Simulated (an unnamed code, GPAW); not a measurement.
# Ballistic transport through a Ti chain with an O atom bridging one bond, from relaxation to T(E), part 4 of 4

Aim: the conductance of a Ti chain with an O atom bridging one bond after relaxation, and whether geometry, basis or functional moves it most.

GPAW 26.7.0 and the unnamed code; unnamed-code plane waves; relaxation of the junction with the lead ends held (the session's first sound run).

So far, transmission at the Fermi level (one spin): step 3 (plane waves, PBE) 0.709; step 5 (single-zeta polarised basis, PBE, GPAW) 0.528; step 6 (minimal basis, PBE, GPAW) 0.516; step 7 (LDA in the dzp basis: xc = "LDA") 0.528; step 8 (the structure as built: geometry = "as built", PBE, GPAW) 2.64.

## (10) The levels side by side (continued)

Transmission, zone mean, sum over the listed spins against energy, zero at the Fermi level:

```csv
energy (eV),pw-pbe,dzp,szp,sz,dzp-LDA,asbuilt
-2.000,1.1e-4,2.9e-6,5.0e-4,0.00281,0,0.678
-1.800,0.00121,0.00560,0.00939,0.00861,0.00505,0.937
-1.600,0.00826,0.0133,0.0127,0.00944,0.0121,1.02
-1.400,0.0217,0.0257,0.0187,0.0134,0.0232,0.967
-1.200,0.0781,0.0449,0.0183,0.0221,0.0449,0.960
-1.000,0.0490,0.0787,0.0861,0.0672,0.0632,1.72
-0.800,0.115,0.0992,0.0712,0.0577,0.106,1.39
-0.600,0.104,0.0918,0.0736,0.0623,0.0999,1.71
-0.400,0.124,0.123,0.110,0.0987,0.139,1.91
-0.200,0.207,0.237,0.225,0.209,0.269,2.23
0.000,0.709,0.509,0.528,0.516,0.528,2.64
0.100,0.971,0.542,0.624,0.723,0.563,3.81
0.125,0.751,0.759,0.751,0.953,0.923,4.01
0.200,0.631,0.638,0.671,0.698,0.654,4.27
0.400,0.672,0.622,0.611,0.553,0.676,4.57
0.600,1.42,1.47,1.57,0.235,1.58,4.54
0.625,1.53,1.69,0.774,0.177,1.66,4.51
0.650,1.69,1.05,0.332,0.170,0.990,4.46
0.800,0.377,0.270,0.246,0.481,0.315,3.91
1.000,0.139,0.248,0.767,0.805,0.199,2.57
1.200,0.509,0.421,0.258,0.224,0.358,2.34
1.400,0.557,0.735,0.691,0.613,0.673,1.86
1.425,0.579,0.759,0.761,0.731,0.683,1.79
1.600,0.669,0.683,0.772,0.766,0.680,1.45
1.800,0.211,0.212,0.532,1.02,0.196,0.509
1.825,0.185,0.206,1.03,0.589,0.185,0.524
2.000,0.691,0.174,0.221,0.0998,0.217,1.06
```

## (11) Other settings

One more run, with changed settings.

This step: GPAW LCAO, PAW setups; Landauer transmission from Green's functions with principal layers (ASE), zero bias (GPAW 26.7.0).

File run.py:

```python
import json
import numpy as np
from ase import Atoms
from ase.transport.calculators import TransportCalculator
from gpaw import GPAW, FermiDirac
from gpaw.lcao.tools import get_lcao_hamiltonian
from scipy.linalg import eigh

# The junction with lead layers at both ends, along the third cell vector
device = Atoms(
    ['Ti', 'Ti', 'Ti', 'Ti', 'Ti', 'Ti', 'Ti', 'Ti', 'O', 'Ti', 'Ti', 'Ti', 'Ti', 'Ti', 'Ti', 'Ti', 'Ti'],
    positions=[
        [4.50000, 4.50000, 1.15000],
        [4.50000, 4.50000, 3.45000],
        [4.50000, 4.50000, 5.75000],
        [4.50000, 4.50000, 8.05000],
        [4.50000, 4.50000, 10.35000],
        [4.50000, 4.50000, 12.65000],
        [5.22046, 5.09309, 14.36821],
        [5.53819, 5.34270, 17.93428],
        [5.42670, 5.25344, 19.65618],
        [5.58148, 5.36521, 21.62752],
        [5.94991, 5.63683, 23.49278],
        [4.50000, 4.50000, 24.35000],
        [4.50000, 4.50000, 26.65000],
        [4.50000, 4.50000, 28.95000],
        [4.50000, 4.50000, 31.25000],
        [4.50000, 4.50000, 33.55000],
        [4.50000, 4.50000, 35.85000]],
    cell=[[9.0, 0.0, 0.0], [0.0, 9.0, 0.0], [0.0, 0.0, 37.0]],
    pbc=True)

# One principal layer of the lead: the first 2 atoms of the device
lead = Atoms(
    ['Ti', 'Ti'],
    positions=[
        [4.50000, 4.50000, 1.15000],
        [4.50000, 4.50000, 3.45000]],
    cell=[[9.0, 0.0, 0.0], [0.0, 9.0, 0.0], [0.0, 0.0, 4.6]],
    pbc=True)

settings = dict(mode='lcao', basis='dzp', xc='PBE', h=0.18,
                occupations=FermiDirac(0.1), maxiter=50,
                mixer=dict(beta=0.1, nmaxold=8, weight=100.0),
                convergence=dict(density=0.0001))
energies = np.arange(-2, 2 + 1e-9, 0.025)
eta = 0.0001
n1, n2 = 1, 1
# k and -k transmit alike, so half of the mesh across the current serves
mesh = [(i, j) for i in range(n1) for j in range(n2) if (i, j) <= (-i % n1, -j % n2)]
weights = np.array([1 if (i, j) == (-i % n1, -j % n2) else 2 for i, j in mesh]) / (n1 * n2)

# [... helper functions left out ...]
fermi_lead = ground_state(lead, (1, 1, 10), 'lead.txt')
fermi_device = ground_state(device, (1, 1, 2), 'device.txt')
# [... loop over the mesh left out, but for ...]
        # Shift the lead onto the potential of the device's first layer
        shift = ((H[:, 0, 0] - H0[:, 0, 0]) / S0[0, 0]).real.mean()
# [...]
kT = 8.617333e-5 * 300
bias = [0.1, 0.2, 0.5, 1.0, 1.5, 2.0]
# [... integrals and printing left out ...]
```

Command:

```sh
$ OMP_NUM_THREADS=1 OPENBLAS_NUM_THREADS=1 python run.py
```

The program printed:

```text
basis functions: device 477, principal layer 58
Fermi level: lead -1.9998 eV, device -2.0119 eV; lead shifted by -0.0243 eV
largest coupling past the next layer 1.27e+00 eV, largest misfit of the first layer 0.035 eV
  E-E_F (eV)   T (one spin)  [channel counts left out]
    -2.000    1.7525e-04
    -1.975    2.1825e-04
    -1.950    3.2577e-04
    -1.925    5.6736e-04
    -1.900    1.0538e-03
    -1.875    1.8734e-03
    -1.850    2.9144e-03
    -1.825    3.8521e-03
    -1.800    4.4958e-03
    -1.775    4.9175e-03
    -1.750    5.2599e-03
    -1.725    5.6220e-03
    -1.700    6.0576e-03
    -1.675    6.5968e-03
    -1.650    7.2597e-03
    -1.625    8.0631e-03
[...]
1.825    2.0944e-01
     1.850    2.2654e-01
     1.875    2.9661e-01
     1.900    6.3271e-01
     1.925    7.3098e-01
     1.950    2.5077e-01
     1.975    1.8447e-01
     2.000    1.8093e-01
conductance at 300 K: 0.68342 G0 a cell; thermopower -1.424 uV/K
current from the zero-bias T(E) at 0.1 V: 5.1444 uA
current from the zero-bias T(E) at 0.2 V: 9.655 uA
current from the zero-bias T(E) at 0.5 V: 18.551 uA
current from the zero-bias T(E) at 1.0 V: 34.981 uA
current from the zero-bias T(E) at 1.5 V: 53.299 uA
current from the zero-bias T(E) at 2.0 V: 58.433 uA
```

The run finished. A setting was moved off its sound value on purpose, so it serves as a test and not as the result.

The fault put into the input: a principal layer shorter than the orbitals' reach (n_lead = 2 and period = 4.6).

Side by side:

```csv
quantity,this run,sound run,difference
conductance (G₀),0.68342,0.48940,0.194
largest coupling past the next principal layer (eV),1.2744,1.944e-7,1.27
largest misfit of the first principal layer (eV),0.035208,0.14482,-0.110
shift that aligns the lead (eV),-0.024347,-0.012112,-0.0122
basis functions of a principal layer,58,145,-87
transmission at the Fermi level (one spin),0.81119,0.50919,0.302
```

One result that differs is the largest misfit of the first principal layer, 0.0352 eV against 0.145 eV.

## (12) Results

```
conductance                                        : 0.489 G₀
transmission at the Fermi level, mean of the spins : 0.509
```

What this shows: In the dzp basis the junction conducts 0.489 G₀ at 300 K, with T = 0.509 a spin at the Fermi level; the sz basis reaches that conductance within 10 %. Relaxation moved atoms by up to 2.3 Å and took the conductance from 2.73 to 0.489 G₀, as a ratio a larger change than the step from dzp to the minimal basis. Plane waves (PBE) give T = 0.709 there. At the Fermi level one eigenchannel carries the current (0.50). Measured against the first run (pw-pbe), the nearest curve is that of dzp (r.m.s. 0.16) and the farthest that of asbuilt (2.0). Moves of this size go well beyond a change of bond lengths: the free chain atoms or the scatterer took up a new arrangement, and the name in the title describes the start. The leads kept an estimated spacing and the cell its length, so the junction may be under some tension or compression. The run had no spin polarisation, so a magnetic state, which chains and small molecules with open shells often have, wasn't tested. An evenly spaced straight chain is an idealisation: free chains tend to dimerise, zigzag or, where a band edge lies near the Fermi level, turn magnetic. The currents use the zero-bias T(E) throughout, which holds only while the bias is small against the distance to the nearest feature. Within about eight thermal energies of the Fermi level ln T(E) bends sharply from one computed energy to the next, or the lead's channel count changes, so the thermal averages, above all the thermopower, rest on an interpolation that may be rough.

[Logs are printed without paths, hosts, clocks, repeated set-up lines and the standing remarks that a program may print on its own settings, such as how far it seeks lower states.]

[Hosts, paths, dates, database ids (printed as entryN), source tags and the programs' standing remarks are cut or masked in the printed files.]
